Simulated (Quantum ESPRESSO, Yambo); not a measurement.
# GeS (puckered monolayer (GeS type)): Bethe-Salpeter spectra with Yambo, part 3 of 4

How far does the k mesh set the exciton binding of GeS (puckered monolayer (GeS type))?

Quantum ESPRESSO 7.5 and Yambo 5.3.0; PBE and many-body steps on it, plane waves. Known limits of the many-body steps: not at the basis limit; no spin-orbit coupling; bindings not settled in the k mesh.

So far. Step 9 (Finite momentum (q 3)): The lowest state lies at 2.168 eV.

### 11. Kernel block larger than the screening

Level of this step: Bethe-Salpeter equation on PBE with a scissors shift, plane waves, norm-conserving pseudopotentials (Yambo).

The input, bse8.in:

```
optics
bss
bse
em1s
dipoles
rim_cut
rim_w
RandQpts= 3000000
RandGvec= 100 RL
CUTGeo= "slab z"
RandGvecW= 9 RL
Chimod= "HARTREE"
BSKmod= "SEX"
BSEmod= "resonant"
BSSmod= "d"
BSENGexx= 30 Ry
BSENGBlk= 27.5 Ry
% BSEQptR
 1 | 1 |
%
% BSEBands
 25 | 32 |
%
% BEnRange
 0 | 6 | eV
%
% BDmRange
 0.1 | 0.1 | eV
%
BEnSteps= 121
% BLongDir
 1 | 0 | 0 |
%
% BndsRnXs
 1 | 58 |
%
NGsBlkXs= 5.5 Ry
% LongDrXs
 1 | 1 | 0 |
%
% KfnQP_E
 1.264 | 1.0 | 1.0 |
%
WRbsWF
```

The run is started by

```
> OMP_NUM_THREADS=2 mpirun -n 4 yambo -F bse8.in -J bse8,bse2_W -C bse8 > bse8.log
```

Log:

```text
 Yambo, version 5.3.0

 [02] CORE Variables Setup
 =========================

  [... cell, symmetries and grids as in the set-up ...]

  [02.05] Energies & Occupations
  ==============================

  [X] === General ===
  [X] Electronic Temperature                        :  0.000000  0.000000 [eV K]
  [X] Bosonic    Temperature                        :  0.000000  0.000000 [eV K]
  [X] Finite Temperature mode                       : no
  [X] El. density                                   :  0.24486E+24 [cm-3]
  [X] Fermi Level                                   : -0.330635 [eV]

  [X] === Gaps and Widths ===
  [X] Conduction Band Min                           :  1.874563 [eV]
  [X] Valence Band Max                              :  0.000000 [eV]
  [X] Filled Bands                                  :  28
  [X] Empty Bands                                   :   29   92
  [X] Direct Gap                                    :  1.916338 [eV]
  [X] Direct Gap localized at k                     :  1
  [X] Indirect Gap                                  :  1.874563 [eV]
  [X] Indirect Gap between kpts                     :  1  3
  [X] Last valence band width                       :  1.086881 [eV]
  [X] 1st conduction band width                     :  1.756516 [eV]

 [03] Transferred momenta grid and indexing
 ==========================================

 IBZ Q-points                                      :  16
 BZ  Q-points                                      :   36

 K/Q-points units:
 rlu = crystal or reduced units; cc = cartesian coordinates; iku = interal k-units

 Q [ 1]         [rlu]:  0.000000  0.000000  0.000000
 Q [ 2]         [rlu]:  0.000000  0.166667  0.000000
 Q [ 3]         [rlu]:  0.000000  0.333333  0.000000
[...]
[K+QP] 1st conduction band width                  :  1.756516 [eV]

  [coarse-grid] Minimum Bare Gap        [ev]:  1.874563
  [coarse-grid] Minimum Gap Correction  [ev]:  1.264000

  Eqp @ K [ 1]
  -163.2060 -163.2060 -110.3575 -110.3574 -110.3574 -110.3574 -110.3015 -110.3015
  -24.09691 -24.09104 -24.09007 -24.08722 -24.05052 -24.04082 -24.03641 -24.03238
  -24.02229 -24.01697 -13.87154 -12.18717  -7.44628  -4.82102  -4.07588  -3.34468
[...]
Eqp @ K [ 2]
[...]
Eqp @ K [ 3]
[...]
Eqp @ K [ 8]
[...]
Eqp @ K [ 9]
[...]
[... 37 further rows ...]
   10.64075  10.64075  11.46579  11.46579  11.70891  11.70891  12.32283  12.32283
   12.58944  12.58944  13.57688  13.57688  14.29558  14.29558  15.45513  15.45514

 [07] Dipoles
 ============

  [07.01] Setup: observables and procedures
  =========================================

  [WARNING] [r,Vnl^pseudo] included in position and velocity dipoles.

  [WARNING] In case H contains other non local terms, these are neglected

 [08] Static Dielectric Matrix
 =============================

 [09] Bethe Salpeter Equation driver
 ===================================

 [WARNING] Coulomb cutoff at q=0. Default/Suggested Lkind= bar

  [09.01] Bethe Salpeter Equation @q1
  ===================================

   [09.01.01] Transition pre-analysis @q1
   ======================================

   [09.01.02] Transition Groups build-up @q1
   =========================================

   [BSK] Transition groups (total):   32
   [BSK] Size (resonant):   576
   [BSK]         (total):   576
   [BSK] N. of matrices :  1

   [09.01.03] Loading Dipoles @q1
   ==============================

   [09.01.04] Independent Particles properties @q1
   ===============================================

   Optical renormalization       :  26.45617 [a.u.]
   Polarizability dimension      : length

   ==========================================================

   [BSE] Exchange components :   4257

[ERROR] STOP signal received while in[09.01.05.02] Screened interaction header I/O
[ERROR] Using screening with less G than Weh interaction
```

The run stopped with an error.

The program's words: [ERROR] STOP signal received while in[09.01.05.02] Screened interaction header I/O [ERROR] Using screening with less G than Weh interaction

The fault put into this input: kernel block larger than the screening.

### 12. Empty states on the mesh, 8×8×1 mesh, 44 bands

This step: Quantum ESPRESSO 7.5; DFT, PBE, plane waves, norm-conserving pseudopotentials.

The input, pw.in:

```
&control
  calculation = 'nscf'
  prefix = 'x'
  outdir = 'o'
  pseudo_dir = 'pseudo'
/
&system
  ibrav = 0
  nat = 4
  ntyp = 2
  ecutwfc = 116.0
  nbnd = 44
  force_symmorphic = .true.
/
&electrons
  conv_thr = 1e-9
  electron_maxstep = 80
  diago_full_acc = .true.
  diago_thr_init = 5e-6
/
ATOMIC_SPECIES
  Ge 72.63 Ge.upf
  S 32.06 S.upf
CELL_PARAMETERS angstrom
  4.4582976740 0.0000000000 0.0000000000
  0.0000000000 3.6641674940 0.0000000000
  0.0000000000 0.0000000000 14.0000000000
ATOMIC_POSITIONS crystal
  Ge 0.1156622716 0.0000000000 0.5912361798
  S 0.4843377283 0.5000000000 0.5766555797
  Ge 0.6156622716 0.5000000000 0.4087631765
  S -0.0156622717 0.0000000000 0.4233437766
K_POINTS automatic
  8 8 1 0 0 0
```

The run is started by

```
> OMP_NUM_THREADS=1 mpirun -n 8 pw.x -nk 4 -in pw.in > pw.out
```

Log:

```text
[banner, memory and clock lines left out]
Program PWSCF v.7.5 starts

     Atomic positions and unit cell read from directory:
     o/x.save/

     Message from routine setup:
     using ibrav=0 with symmetry is DISCOURAGED, use correct ibrav instead

     bravais-lattice index     =            0
     lattice parameter (alat)  =       8.4250  a.u.
     unit-cell volume          =    1543.3663 (a.u.)^3
     number of atoms/cell      =            4
     number of atomic types    =            2
     number of electrons       =        56.00
[...]
8.6095   9.1840  10.4808  10.7461

          k = 0.0000 0.3042 0.0000 ( 32612 PWs)   bands (ev):

  -163.5367-163.5366-110.6881-110.6881-110.6880-110.6880-110.6321-110.6321
[...]
-3.0942  -2.2771  -1.2701  -0.6624   1.9852   2.0959   3.3445   3.4152
     4.6563   4.6923   5.5714   5.8592   6.8094   7.1812   7.7576   7.9945
     8.1381   9.8743  10.5334  10.6154

          k = 0.0000 0.4563 0.0000 ( 32614 PWs)   bands (ev):

     [... further k-points ...]

     highest occupied, lowest unoccupied level (ev):    -0.2886    1.4630

     XML data file, pseudopotentials, collected wavefunctions
```

Elapsed: 23 s, on 8 MPI ranks; peak memory 1.2 GiB; 3 min of CPU time.

This step gave:

| Item | Value |
| --- | --- |
| gap | 1.752 eV |
| k of the valence top | 0.375, 0, 0 |
| k of the conduction bottom | 0, 0.375, 0 |
| least direct gap | 1.916 eV |
| k points computed | 25 |
| lowest point of the top converged band, above the valence top | 9.521 eV |

On this mesh the gap is 1.752 eV.

### 13. Conversion and set-up

This step: Yambo 5.3.0; conversion and set-up on PBE, plane waves, norm-conserving pseudopotentials.

The run is started by

```
> (cd o/x.save; p2y > p2y.log; mv SAVE ../..); yambo > setup.log
```

Log:

```text
 Yambo, version 5.3.0

 [02] CORE Variables Setup
 =========================

  [02.01] Unit cells
  ==================

  Cell kind             :  Unknown
  Atoms in the cell     :  Ge  S
  number of Ge atoms    :  2
  number of S  atoms    :  2

  List of atomic masses
  Mass of Ge    :  72.63000
  Mass of S     :  32.06000

  List of atomic coordinates    : [cc]
  Ge1       :   0.97445   0.00000  15.64184  order 1
  Ge2       :   5.18693   3.46214  10.81431  order 3
  S1       :   4.08053   3.46214  15.25610  order 2
  S2       :  -0.13195   0.00000  11.20005  order 4

[...]
K/Q-points units:
 rlu = crystal or reduced units; cc = cartesian coordinates; iku = interal k-units

 Q [ 1]         [rlu]:  0.000000  0.000000  0.000000
 Q [ 2]         [rlu]:  0.000000  0.125000  0.000000
 Q [ 3]         [rlu]:  0.000000  0.250000  0.000000
[...]
Q [ 8]         [rlu]:  0.125000  0.250000  0.000000
 Q [ 9]         [rlu]:  0.125000  0.375000  0.000000
 Q [10]         [rlu]:  0.125000 -0.500000  0.000000
     [... 13 further rows ...]
 Q [24]         [rlu]: -0.500000  0.375000  0.000000
 Q [25]         [rlu]: -0.500000 -0.500000  0.000000

  [03.01] X indexes
  =================

   [03.01.01] Sigma indexes
   ========================

 [06] Game Over & Game summary
```

### 14. k mesh (8×8×1)

This step: Bethe-Salpeter equation on PBE with a scissors shift, plane waves, norm-conserving pseudopotentials.

The input, bse9.in:

```
optics
bss
bse
em1s
dipoles
rim_cut
rim_w
RandQpts= 3000000
RandGvec= 100 RL
CUTGeo= "slab z"
RandGvecW= 9 RL
Chimod= "HARTREE"
BSKmod= "SEX"
BSEmod= "resonant"
BSSmod= "d"
BSENGexx= 30 Ry
BSENGBlk= 4 Ry
% BSEQptR
 1 | 1 |
%
% BSEBands
 23 | 34 |
%
% BEnRange
 0 | 7 | eV
%
% BDmRange
 0.1 | 0.1 | eV
%
BEnSteps= 141
% BLongDir
 1 | 0 | 0 |
%
% BndsRnXs
 1 | 44 |
%
NGsBlkXs= 4 Ry
% LongDrXs
 1 | 1 | 0 |
%
% KfnQP_E
 1.264 | 1.0 | 1.0 |
%
WRbsWF
```

The run is started by

```
> OMP_NUM_THREADS=2 mpirun -n 4 yambo -F bse9.in -J bse9 -C bse9 > bse9.log
```

Log:

```text
 Yambo, version 5.3.0

 [02] CORE Variables Setup
 =========================

  [... cell, symmetries and grids as in the set-up ...]

  [02.05] Energies & Occupations
  ==============================

  [X] === General ===
  [X] Electronic Temperature                        :  0.000000  0.000000 [eV K]
  [X] Bosonic    Temperature                        :  0.000000  0.000000 [eV K]
  [X] Finite Temperature mode                       : no
  [X] El. density                                   :  0.24486E+24 [cm-3]
[...]
< -Wc [G = 5,G`=0] >-0.537359E-5  0.00000 * < -Wc [G = 6,G`=0] > 0.509654E-4  0.00000
     < -Wc [G = 7,G`=0] > 0.509655E-4  0.00000 * < -Wc [G = 8,G`=0] >-0.13785E-09  0.0000
     < -Wc [G = 9,G`=0] >-0.15913E-09  0.0000

    [09.01.05.04] Screened interaction header I/O
    =============================================

    [09.01.05.05] Main kernel loop
    ==============================

    [09.01.05.06] Wave-Function Phases
    ==================================

    [BSE] WF phases found       :  80.50000 [o/o]

   [09.01.06] BSE solver(s) @q1
   ============================

   [09.01.07] Diago Solver @q1
   ===========================

 [12] Game Over & Game summary
```

This step gave:

| Quantity | Value |
| --- | --- |
| transitions in the window | 2304 |
| direct gap of the transition levels | 3.180 eV |
| lowest state | 2.252 eV |
| first strong exciton (over a fiftieth of the strongest listed) | 2.252 eV |
| binding of the lowest state below the direct gap | 0.9285 eV |

The lowest state lies at 2.252 eV, 0.928 eV under the direct gap.

The window of bands is narrower than in the first exciton run, so this row is not like for like with it.

### 15. Empty states on the mesh, 8×10×1 mesh, 44 bands

This step: Quantum ESPRESSO 7.5; DFT, PBE, plane waves, norm-conserving pseudopotentials.

Changes to pw.in since step 12:

```diff
@@ -33,2 +33,2 @@
 K_POINTS automatic
-  8 8 1 0 0 0
+  8 10 1 0 0 0
```

The run is started by

```
> OMP_NUM_THREADS=1 mpirun -n 8 pw.x -nk 4 -in pw.in > pw.out
```

Log:

```text
[banner, memory and clock lines left out]
Program PWSCF v.7.5 starts

     Atomic positions and unit cell read from directory:
     o/x.save/

     Message from routine setup:
     using ibrav=0 with symmetry is DISCOURAGED, use correct ibrav instead

     bravais-lattice index     =            0
     lattice parameter (alat)  =       8.4250  a.u.
     unit-cell volume          =    1543.3663 (a.u.)^3
     number of atoms/cell      =            4
     number of atomic types    =            2
     number of electrons       =        56.00
[...]
8.7830   9.0367  10.4107  10.4740

          k = 0.0000 0.2433 0.0000 ( 32570 PWs)   bands (ev):

  -163.5367-163.5366-110.6881-110.6881-110.6880-110.6880-110.6321-110.6321
[...]
-3.2236  -2.2338  -1.3542  -0.5344   1.9144   2.3859   3.6123   3.6489
     4.5037   4.9938   5.6265   5.6468   6.5495   7.0524   7.4587   7.8977
     8.0499   9.6630  10.7163  10.9359

          k = 0.0000 0.3650 0.0000 ( 32620 PWs)   bands (ev):

     [... further k-points ...]

     highest occupied, lowest unoccupied level (ev):    -0.2886    1.4570

     XML data file, pseudopotentials, collected wavefunctions
```

Elapsed: 27 s, on 8 MPI ranks; peak memory 1.2 GiB; 3.6 min of CPU time.

This step gave:

```yaml
gap: 1.746 eV
k_of_the_valence_top: 0.375, 0, 0
k_of_the_conduction_bottom: 0, 0.4, 0
least_direct_gap: 1.916 eV
k_points_computed: 30
lowest_point_of_the_top_converged_band_above_the_valence_top: 9.519 eV
```

On this mesh the gap is 1.746 eV.

### 16. Conversion and set-up

This step: Yambo 5.3.0; conversion and set-up on PBE, plane waves, norm-conserving pseudopotentials.

The run is started by

```
> (cd o/x.save; p2y > p2y.log; mv SAVE ../..); yambo > setup.log
```

Log:

```text
 Yambo, version 5.3.0

 [02] CORE Variables Setup
 =========================

  [02.01] Unit cells
  ==================

  Cell kind             :  Unknown
  Atoms in the cell     :  Ge  S
  number of Ge atoms    :  2
  number of S  atoms    :  2

  List of atomic masses
  Mass of Ge    :  72.63000
  Mass of S     :  32.06000

  List of atomic coordinates    : [cc]
  Ge1       :   0.97445   0.00000  15.64184  order 1
  Ge2       :   5.18693   3.46214  10.81431  order 3
  S1       :   4.08053   3.46214  15.25610  order 2
  S2       :  -0.13195   0.00000  11.20005  order 4

[...]
K/Q-points units:
 rlu = crystal or reduced units; cc = cartesian coordinates; iku = interal k-units

 Q [ 1]         [rlu]:  0.000000  0.000000  0.000000
 Q [ 2]         [rlu]:  0.000000  0.100000  0.000000
 Q [ 3]         [rlu]:  0.000000  0.200000  0.000000
[...]
Q [ 8]         [rlu]:  0.125000  0.100000  0.000000
 Q [ 9]         [rlu]:  0.125000  0.200000  0.000000
 Q [10]         [rlu]:  0.125000  0.300000  0.000000
     [... 18 further rows ...]
 Q [29]         [rlu]: -0.500000  0.400000  0.000000
 Q [30]         [rlu]: -0.500000 -0.500000  0.000000

  [03.01] X indexes
  =================

   [03.01.01] Sigma indexes
   ========================

 [06] Game Over & Game summary
```

### 17. k mesh (8×10×1)

This step: Bethe-Salpeter equation on PBE with a scissors shift, plane waves, norm-conserving pseudopotentials.

bse10.in, as its differences from bse9.in of step 14:

```diff
@@ -21,6 +21,6 @@
 % BSEBands
- 23 | 34 |
+ 25 | 34 |
 %
 % BEnRange
- 0 | 7 | eV
+ 0 | 6 | eV
 %
@@ -29,3 +29,3 @@
 %
-BEnSteps= 141
+BEnSteps= 121
 % BLongDir
```

The run is started by

```
> OMP_NUM_THREADS=2 mpirun -n 4 yambo -F bse10.in -J bse10 -C bse10 > bse10.log
```

Log:

```text
 Yambo, version 5.3.0

 [02] CORE Variables Setup
 =========================

  [... cell, symmetries and grids as in the set-up ...]

  [02.05] Energies & Occupations
  ==============================

  [X] === General ===
  [X] Electronic Temperature                        :  0.000000  0.000000 [eV K]
  [X] Bosonic    Temperature                        :  0.000000  0.000000 [eV K]
  [X] Finite Temperature mode                       : no
  [X] El. density                                   :  0.24486E+24 [cm-3]
[...]
< -Wc [G = 5,G`=0] >-0.499659E-5  0.00000 * < -Wc [G = 6,G`=0] > 0.425262E-4  0.00000
     < -Wc [G = 7,G`=0] > 0.425264E-4  0.00000 * < -Wc [G = 8,G`=0] >-0.20004E-09  0.0000
     < -Wc [G = 9,G`=0] >-0.43313E-09  0.0000

    [09.01.05.04] Screened interaction header I/O
    =============================================

    [09.01.05.05] Main kernel loop
    ==============================

    [09.01.05.06] Wave-Function Phases
    ==================================

    [BSE] WF phases found       :  82.33333 [o/o]

   [09.01.06] BSE solver(s) @q1
   ============================

   [09.01.07] Diago Solver @q1
   ===========================

 [12] Game Over & Game summary
```

This step gave:

```
transitions in the window                                      : 1920
direct gap of the transition levels                            : 3.180 eV
lowest state                                                   : 2.267 eV
first strong exciton (over a fiftieth of the strongest listed) : 2.267 eV
binding of the lowest state below the direct gap               : 0.9132 eV
```

The lowest state lies at 2.267 eV, 0.913 eV under the direct gap.

The window of bands is narrower than in the first exciton run, so this row is not like for like with it.

### 18. Empty states on the mesh, 12×14×1 mesh, 44 bands

This step: Quantum ESPRESSO 7.5; DFT, PBE, plane waves, norm-conserving pseudopotentials.

Changes to pw.in since step 15:

```diff
@@ -33,2 +33,2 @@
 K_POINTS automatic
-  8 10 1 0 0 0
+  12 14 1 0 0 0
```

The run is started by

```
> OMP_NUM_THREADS=1 mpirun -n 8 pw.x -nk 4 -in pw.in > pw.out
```

Log:

```text
[banner, memory and clock lines left out]
Program PWSCF v.7.5 starts

     Atomic positions and unit cell read from directory:
     o/x.save/

     Message from routine setup:
     using ibrav=0 with symmetry is DISCOURAGED, use correct ibrav instead

     bravais-lattice index     =            0
     lattice parameter (alat)  =       8.4250  a.u.
     unit-cell volume          =    1543.3663 (a.u.)^3
     number of atoms/cell      =            4
     number of atomic types    =            2
     number of electrons       =        56.00
[...]
8.9075   8.9322  10.1256  10.3404

          k = 0.0000 0.1738 0.0000 ( 32540 PWs)   bands (ev):

  -163.5367-163.5366-110.6881-110.6881-110.6880-110.6880-110.6321-110.6321
[...]
-3.2816  -2.1350  -1.4628  -0.4280   1.7534   2.8747   3.4163   3.8324
     4.3450   5.2815   5.4572   5.6300   6.8711   6.9640   7.2026   7.6896
     8.4741   9.2991  10.5346  10.8929

          k = 0.0000 0.2607 0.0000 ( 32588 PWs)   bands (ev):

     [... further k-points ...]

     highest occupied, lowest unoccupied level (ev):    -0.3267    1.4827

     XML data file, pseudopotentials, collected wavefunctions
```

The job ended after 52 s (8 MPI ranks; peak memory 1.2 GiB).

Numbers from this step:

```yaml
gap: 1.809 eV
k_of_the_valence_top: 0.4167, 0, 0
k_of_the_conduction_bottom: 0, 0.4286, 0
least_direct_gap: 1.916 eV
k_points_computed: 56
lowest_point_of_the_top_converged_band_above_the_valence_top: 9.620 eV
```

On this mesh the gap is 1.809 eV.

### 19. Conversion and set-up

This step: Yambo 5.3.0; conversion and set-up on PBE, plane waves, norm-conserving pseudopotentials.

The run is started by

```
> (cd o/x.save; p2y > p2y.log; mv SAVE ../..); yambo > setup.log
```

Log:

```text
 Yambo, version 5.3.0

 [02] CORE Variables Setup
 =========================

  [02.01] Unit cells
  ==================

  Cell kind             :  Unknown
  Atoms in the cell     :  Ge  S
  number of Ge atoms    :  2
  number of S  atoms    :  2

  List of atomic masses
  Mass of Ge    :  72.63000
  Mass of S     :  32.06000

  List of atomic coordinates    : [cc]
  Ge1       :   0.97445   0.00000  15.64184  order 1
  Ge2       :   5.18693   3.46214  10.81431  order 3
  S1       :   4.08053   3.46214  15.25610  order 2
  S2       :  -0.13195   0.00000  11.20005  order 4

[...]
Q [ 1]         [rlu]:  0.000000  0.000000  0.000000
 Q [ 2]         [rlu]:  0.000000  0.071429  0.000000
 Q [ 3]         [rlu]:  0.000000  0.142857  0.000000
[...]
Q [ 8]         [rlu]:  0.000000 -0.500000  0.000000
 Q [ 9]         [rlu]:  0.083333  0.000000  0.000000
 Q [10]         [rlu]:  0.083333  0.071429  0.000000
     [... 38 further rows ...]
 Q [49]         [rlu]: -0.500000  0.000000  0.000000
 Q [50]         [rlu]: -0.500000  0.071429  0.000000

 Remaining 6 points informations can be written running with -fatlog

  [03.01] X indexes
  =================

   [03.01.01] Sigma indexes
   ========================

 [06] Game Over & Game summary
```

(Part 3 of 4 ends here.)

[Paths, hosts, dates, memory and timing lines, banners, echoed tables and standing remarks are left out of the program output.]

[Logs are printed without paths, hosts, clocks, repeated set-up lines and the standing remarks that a program may print on its own settings, such as how far it seeks lower states.]

[Runs of the session that timed out or met a known fault of the program may be left out.]

[Hosts, paths, dates, database ids (printed as entryN), source tags and the programs' standing remarks are cut or masked in the printed files.]
